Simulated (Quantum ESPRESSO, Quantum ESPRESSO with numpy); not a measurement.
# InGa3N4 (ordered alloy, x = 0.75, cubic ordering, run in its primitive cell, cell built by hand): band edges, effective masses and transport, part 6 of 7

Aim: where do the bands of InGa3N4 (ordered alloy, x = 0.75, cubic ordering, run in its primitive cell, cell built by hand) have their extrema, how heavy are electrons and holes, and what Seebeck coefficient follows?

Quantum ESPRESSO 7.5; DFT PBEsol, scalar-relativistic, plane waves, GBRV ultrasoft pseudopotentials.

So far, gap on the ground-state mesh (eV): step 2 (a first look on a coarse mesh) 0.923; step 3 (relaxing the structure) 0.994. The relaxed cell has a = 4.614 Å (conventional setting).

The structure was built from a prototype and need not be the compound's stable phase.

### 7. Curvature at the band edges

Central differences along 13 directions give the curvature at each extremum. Two step lengths are used, which the caption names.

File bands.in:

```
&control
  verbosity = 'high'
   calculation = 'bands'
   prefix = 'x'
   outdir = './tmp'
   pseudo_dir = './pseudo'
/
&system
  nbnd = 59
   ibrav = 0
   nat = 8
   ntyp = 3
   ecutwfc = 45.0
   ecutrho = 270.0
   occupations = 'fixed'
/
&electrons
  diago_full_acc = .true.
  diago_thr_init = 1.0d-9
   conv_thr = 1.0d-12
   mixing_beta = 0.7
   electron_maxstep = 100
/
ATOMIC_SPECIES
 Ga     69.7230  Ga.upf
 In    114.8180  In.upf
 N      14.0070  N.upf
CELL_PARAMETERS angstrom
     4.613844276    0.000000000    0.000000000
     0.000000000    4.613844276    0.000000000
     0.000000000    0.000000000    4.613844276
ATOMIC_POSITIONS crystal
 Ga     0.000000000   0.000000000   0.500000000
 Ga     0.000000000   0.500000000   0.000000000
 Ga     0.500000000   0.000000000   0.000000000
 In     0.500000000   0.500000000   0.500000000
 N      0.235964474   0.235964474   0.764035526
 N      0.235964474   0.764035526   0.235964474
 N      0.764035526   0.235964474   0.235964474
 N      0.764035526   0.764035526   0.764035526
K_POINTS crystal
 159
   0.000000000  0.000000000  0.000000000 1
   0.005874529  0.000000000  0.000000000 1
   0.000000000  0.005874529  0.000000000 1
   0.000000000  0.000000000  0.005874529 1
   0.004153919  0.004153919  0.000000000 1
   0.004153919 -0.004153919  0.000000000 1
   0.004153919  0.000000000  0.004153919 1
   0.004153919  0.000000000 -0.004153919 1
      [... 151 more points cut here ...]
```

Run with:

```
OMP_NUM_THREADS=1 mpirun -n 4 pw.x -nk 4 -in bands.in > bands.out
```

The program printed:

```text
[banner, memory and clock lines left out]
Program PWSCF v.7.5

     Atomic positions and unit cell read from directory:
     ./tmp/x.save/

     Message from routine setup:
     using ibrav=0 with symmetry is DISCOURAGED, use correct ibrav instead

     G-vector sticks info

     bravais-lattice index     =            0
     lattice parameter (alat)  =       8.7189  a.u.
     unit-cell volume          =     662.8044 (a.u.)^3
     number of atoms/cell      =            8
     number of atomic types    =            3
     number of electrons       =        90.00
     number of Kohn-Sham states=           59
     kinetic-energy cutoff     =      45.0000  Ry
     charge density cutoff     =     270.0000  Ry
     Exchange-correlation= SLA  PW   PSX  PSC
                           (   1   4  10   8   0   0   0)

     celldm(1)=   8.718902  celldm(2)=   0.000000  celldm(3)=   0.000000
     celldm(4)=   0.000000  celldm(5)=   0.000000  celldm(6)=   0.000000

     crystal axes: (cart. coord. in units of alat)
               a(1) = (   1.000000   0.000000   0.000000 )
               a(2) = (   0.000000   1.000000   0.000000 )
               a(3) = (   0.000000   0.000000   1.000000 )

     reciprocal axes: (cart. coord. in units 2 pi/alat)
               b(1) = (  1.000000  0.000000  0.000000 )
               b(2) = (  0.000000  1.000000  0.000000 )
               b(3) = (  0.000000  0.000000  1.000000 )

     PseudoPot. # 1 for Ga read from file:
     ./pseudo/Ga.upf
     Pseudo is Ultrasoft + core correction, Zval = 19.0
     Using radial grid of  871 points,  6 beta functions with:
                l(1) =   0
                l(2) =   0
                l(3) =   1
                l(4) =   1
                l(5) =   2
                l(6) =   2
     Q(r) pseudized with  8 coefficients,  rinner =    1.250   1.250   1.250
                                                       1.250   1.250

     PseudoPot. # 2 for In read from file:
     ./pseudo/In.upf
     Pseudo is Ultrasoft + core correction, Zval = 13.0
     Using radial grid of  889 points,  6 beta functions with:
                l(1) =   0
                l(2) =   0
                l(3) =   1
                l(4) =   1
                l(5) =   2
                l(6) =   2
     Q(r) pseudized with  6 coefficients,  rinner =    1.400   1.400   1.400
                                                       1.400   1.400

     PseudoPot. # 3 for N  read from file:
     ./pseudo/N.upf
     Pseudo is Ultrasoft + core correction, Zval =  5.0
     Using radial grid of  729 points,  4 beta functions with:
                l(1) =   0
                l(2) =   0
                l(3) =   1
                l(4) =   1
     Q(r) pseudized with  8 coefficients,  rinner =    0.900   0.900   0.900

     atomic species   valence    mass     pseudopotential
     Ga               19.00    69.72300     Ga( 1.00)
     In               13.00   114.81800     In( 1.00)
     N                 5.00    14.00700     N ( 1.00)

     24 Sym. Ops. (no inversion) found

   Cartesian axes

     site n.     atom                  positions (alat units)
         1        Ga     tau(   1) = (   0.0000000   0.0000000   0.5000000  )
         2        Ga     tau(   2) = (   0.0000000   0.5000000   0.0000000  )
         3        Ga     tau(   3) = (   0.5000000   0.0000000   0.0000000  )
         4        In     tau(   4) = (   0.5000000   0.5000000   0.5000000  )
         5        N      tau(   5) = (   0.2359645   0.2359645   0.7640355  )
         6        N      tau(   6) = (   0.2359645   0.7640355   0.2359645  )
         7        N      tau(   7) = (   0.7640355   0.2359645   0.2359645  )
         8        N      tau(   8) = (   0.7640355   0.7640355   0.7640355  )

   Crystallographic axes

     site n.     atom                  positions (cryst. coord.)
         1        Ga     tau(   1) = (  0.0000000  0.0000000  0.5000000  )
         2        Ga     tau(   2) = (  0.0000000  0.5000000  0.0000000  )
         3        Ga     tau(   3) = (  0.5000000  0.0000000  0.0000000  )
         4        In     tau(   4) = (  0.5000000  0.5000000  0.5000000  )
         5        N      tau(   5) = (  0.2359645  0.2359645  0.7640355  )
         6        N      tau(   6) = (  0.2359645  0.7640355  0.2359645  )
         7        N      tau(   7) = (  0.7640355  0.2359645  0.2359645  )
         8        N      tau(   8) = (  0.7640355  0.7640355  0.7640355  )

     number of k points=   159
                       cart. coord. in units 2pi/alat
        k(    1) = (   0.0000000   0.0000000   0.0000000), wk =   0.0125786
        k(    2) = (   0.0058745   0.0000000   0.0000000), wk =   0.0125786
        k(    3) = (   0.0000000   0.0058745   0.0000000), wk =   0.0125786
        k(    4) = (   0.0000000   0.0000000   0.0058745), wk =   0.0125786
        k(    5) = (   0.0041539   0.0041539   0.0000000), wk =   0.0125786
        k(    6) = (   0.0041539  -0.0041539   0.0000000), wk =   0.0125786
        [...]

                       cryst. coord.
        k(    1) = (   0.0000000   0.0000000   0.0000000), wk =   0.0125786
        k(    2) = (   0.0058745   0.0000000   0.0000000), wk =   0.0125786
        k(    3) = (   0.0000000   0.0058745   0.0000000), wk =   0.0125786
        k(    4) = (   0.0000000   0.0000000   0.0058745), wk =   0.0125786
        k(    5) = (   0.0041539   0.0041539   0.0000000), wk =   0.0125786
        k(    6) = (   0.0041539  -0.0041539   0.0000000), wk =   0.0125786
        [...]

     Dense  grid:    49509 G-vectors     FFT dimensions: (  45,  45,  45)

     Smooth grid:    27081 G-vectors     FFT dimensions: (  40,  40,  40)

     Dynamical RAM for                 wfc:       3.04 MB

     Dynamical RAM for     wfc (w. buffer):       3.04 MB

     Dynamical RAM for           str. fact:       2.27 MB

     Dynamical RAM for           local pot:       0.00 MB

     Dynamical RAM for          nlocal pot:       5.36 MB

     Dynamical RAM for                qrad:       3.96 MB

     Dynamical RAM for          rho,v,vnew:       4.35 MB

     Dynamical RAM for           G-vectors:       3.04 MB

     Dynamical RAM for          h,s,v(r/c):       0.64 MB

     Dynamical RAM for          <psi|beta>:       0.09 MB

     Dynamical RAM for                 psi:       6.08 MB

     Dynamical RAM for                hpsi:       6.08 MB

     Dynamical RAM for                spsi:       6.08 MB

     Dynamical RAM for      wfcinit/wfcrot:       6.16 MB

     Dynamical RAM for           addusdens:      36.45 MB

     The potential is recalculated from file :
     ./tmp/x.save/charge-density

     Starting wfcs are   61 randomized atomic wfcs

     Band Structure Calculation
     Davidson diagonalization with overlap

     Computing kpt #:     1  of    40 on this pool

     Computing kpt #:     2  of    40 on this pool

     Computing kpt #:     3  of    40 on this pool

     Computing kpt #:     4  of    40 on this pool

     Computing kpt #:     5  of    40 on this pool

     Computing kpt #:     6  of    40 on this pool

     Computing kpt #:     7  of    40 on this pool

     Computing kpt #:     8  of    40 on this pool

     Computing kpt #:     9  of    40 on this pool

     Computing kpt #:    10  of    40 on this pool

     Computing kpt #:    11  of    40 on this pool

     Computing kpt #:    12  of    40 on this pool

     Computing kpt #:    13  of    40 on this pool

     Computing kpt #:    14  of    40 on this pool

     Computing kpt #:    15  of    40 on this pool

     Computing kpt #:    16  of    40 on this pool

[...]
Computing kpt #:    33  of    40 on this pool

     Computing kpt #:    34  of    40 on this pool

     Computing kpt #:    35  of    40 on this pool

     Computing kpt #:    36  of    40 on this pool

     Computing kpt #:    37  of    40 on this pool

     Computing kpt #:    38  of    40 on this pool

     Computing kpt #:    39  of    40 on this pool

     Computing kpt #:    40  of    40 on this pool

     ethr =  1.00E-09,  avg # of iterations = 38.2

     End of band structure calculation

          k = 0.0000 0.0000 0.0000 (  3407 PWs)   bands (ev):

   -82.0891 -82.0891 -82.0891 -82.0888 -82.0888 -82.0888 -82.0436 -82.0436
   -82.0436  -5.1270  -4.3373  -4.3373  -4.3373  -2.9440  -2.9440  -2.9440
    -2.8611  -2.8611  -2.8388  -2.6831  -2.6831  -2.6831  -2.6194  -2.6194
    -2.6133  -2.4830  -2.4830  -2.4830  -2.3544  -2.3544  -0.7476  -0.7476
    -0.7476   4.3236   4.3236   5.1274   7.7043   7.7043   7.7043   8.0079
     8.0079   8.0079  10.5051  10.5051  10.5051  11.4992  13.7292  13.7292
    13.7292  16.6809  17.0646  17.0646  20.5843  20.5843  20.5843  20.9675
    20.9675  22.4606  23.4140

          k = 0.0059 0.0000 0.0000 (  3407 PWs)   bands (ev):

   -82.0891 -82.0891 -82.0891 -82.0888 -82.0888 -82.0888 -82.0436 -82.0436
   -82.0436  -5.1268  -4.3373  -4.3373  -4.3373  -2.9440  -2.9440  -2.9440
    -2.8611  -2.8611  -2.8387  -2.6832  -2.6832  -2.6831  -2.6195  -2.6194
    -2.6133  -2.4831  -2.4831  -2.4830  -2.3545  -2.3544  -0.7480  -0.7475
    -0.7475   4.3237   4.3240   5.1276   7.7040   7.7042   7.7042   8.0075
     8.0078   8.0078  10.5029  10.5049  10.5049  11.5014  13.7294  13.7299
    13.7299  16.6813  17.0649  17.0651  20.5832  20.5845  20.5845  20.9673
    20.9674  22.4605  23.4131

          k = 0.0000 0.0059 0.0000 (  3407 PWs)   bands (ev):

   -82.0891 -82.0891 -82.0891 -82.0888 -82.0888 -82.0888 -82.0436 -82.0436
   -82.0436  -5.1268  -4.3373  -4.3373  -4.3373  -2.9440  -2.9440  -2.9440
[...]
20.9674  22.4605  23.4131

          k = 0.0000 0.0000 0.0059 (  3407 PWs)   bands (ev):

[...]
13.7299  16.6813  17.0649  17.0651  20.5832  20.5845  20.5845  20.9673
    20.9674  22.4605  23.4131

     [... levels at further points cut ...]
          k =-0.4661-0.5339-0.5339 (  3376 PWs)   bands (ev):

   -82.0889 -82.0888 -82.0888 -82.0888 -82.0888 -82.0887 -82.0435 -82.0435
   -82.0435  -4.5201  -4.5143  -4.5143  -4.2910  -2.8844  -2.8844  -2.8824
    -2.8684  -2.8684  -2.7937  -2.7917  -2.7917  -2.6368  -2.6368  -2.6346
    -2.5254  -2.5205  -2.5205  -2.3215  -2.3215  -1.4794  -1.0895  -1.0518
    -1.0518   3.5918   3.5918   3.6286   4.1110   9.1687   9.1687   9.3757
     9.3757   9.3796   9.8780   9.9412   9.9412  14.4380  14.5217  14.5217
    14.8829  18.4055  18.4171  18.4171  19.0688  19.9010  19.9010  19.9609
    21.0270  21.0270  21.1012

     XML data file, pseudopotentials, collected wavefunctions
```

It took 2 min on 4 MPI ranks of Arm Neoverse V2, shared host; peak memory 0.09 GiB; 7.8 min of CPU time.

Numbers from this step:

```yaml
gap: 0.9941 eV
least_direct_gap_at_the_extrema: 0.9941 eV
```

Principal masses from central differences at 0.008 and 0.03 1/Å; none where several bands meet, where no mass tensor could be fitted or where the gap at the point is too small for a parabola; 0.04 and 0.08 1/Å away from Γ, extrapolated to zero step, since the plane-wave count jumps with k. Band extrema:

| band | point | k1 | k2 | k3 | valleys in the zone | degeneracy | E - E_VBM (eV) | direct gap there (eV) | m1 (m_e) | m2 (m_e) | m3 (m_e) | DOS mass of one valley (m_e) | conductivity mass (m_e) | non-parabolicity (1/eV) |
| --- | --- | --- | --- | --- | --- | --- | --- | --- | --- | --- | --- | --- | --- | --- |
| conduction | Γ | 0 | 0 | 0 | 1 | 1 | 0.9941 | 0.9941 | 0.107 | 0.107 | 0.107 | 0.107 | 0.107 | 0.97 |
| valence | Γ | 0 | 0 | 0 | 1 | 3 | 0 | 0.9941 | - | - | - | - | - | - |
| valence | R | 0.5 | 0.5 | 0.5 | 1 | 3 | -0.5543 | 4.491 | - | - | - | - | - | - |

Cartesian directions of the cell. Directional masses, by row:

| band | point | branch from the edge | offset from the edge (eV) | m along 100 (m_e) | m along 010 (m_e) | m along 001 (m_e) | m along 110 (m_e) | m along 101 (m_e) | m along 011 (m_e) | m along 111 (m_e) |
| --- | --- | --- | --- | --- | --- | --- | --- | --- | --- | --- |
| conduction | Γ | 1 | 0 | 0.107 | 0.107 | 0.107 | 0.107 | 0.107 | 0.107 | 0.107 |
| valence | Γ | 1 | 0 | 1.19 | 1.19 | 1.19 | 9.44 | 9.44 | 9.44 | 2.86 |
| valence | Γ | 2 | 0 | 1.19 | 1.19 | 1.19 | 1.19 | 1.19 | 1.19 | 2.86 |
| valence | Γ | 3 | 0 | 0.111 | 0.111 | 0.111 | 0.103 | 0.103 | 0.103 | 0.1 |
| valence | R | 1 | 0 | 1.42 | 1.42 | 1.42 | 3.72 | 3.72 | 3.72 | 2.42 |
| valence | R | 2 | 0 | 1.42 | 1.42 | 1.42 | 1.41 | 1.41 | 1.41 | 2.42 |
| valence | R | 3 | 0 | 0.407 | 0.407 | 0.407 | 0.345 | 0.345 | 0.345 | 0.328 |

Band alignment, in eV, zero at the valence-band maximum:

|  | energy (eV) |
| --- | --- |
| conduction Γ | 0.99 |
| valence Γ | 0.00 |
| valence Γ | 0.00 |
| valence Γ | 0.00 |
| valence R | -0.55 |
| valence R | -0.55 |
| valence R | -0.55 |

The refined gap is 0.994 eV, within a few meV of the value on the ground-state mesh. The valence top is threefold here, which spin–orbit coupling would split.

### 8. Transport from the interpolated bands

The bands are interpolated by star functions and summed on a fine mesh. With rigid bands and one relaxation time τ, the Seebeck coefficient is free of τ and the conductivities scale with it.

This step: DFT PBEsol, scalar-relativistic, plane waves, GBRV ultrasoft pseudopotentials (Quantum ESPRESSO with numpy post-processing).

Numbers from this step:

| Item | Value |
| --- | --- |
| hole density-of-states mass at 300 K | 3.7 m_e, all valleys |
| electron density-of-states mass at 300 K | 0.115 m_e, all valleys; rough where light |
| gap used | 0.9941 eV |

(Continued in part 7 of 7.)

[Launcher and loader lines and one remark on files are left out of these logs.]

[Logs are printed without paths, hosts, clocks, repeated set-up lines and the standing remarks that a program may print on its own settings, such as how far it seeks lower states.]

[Hosts, paths, dates, database ids (printed as entryN), source tags and the programs' standing remarks are cut or masked in the printed files.]
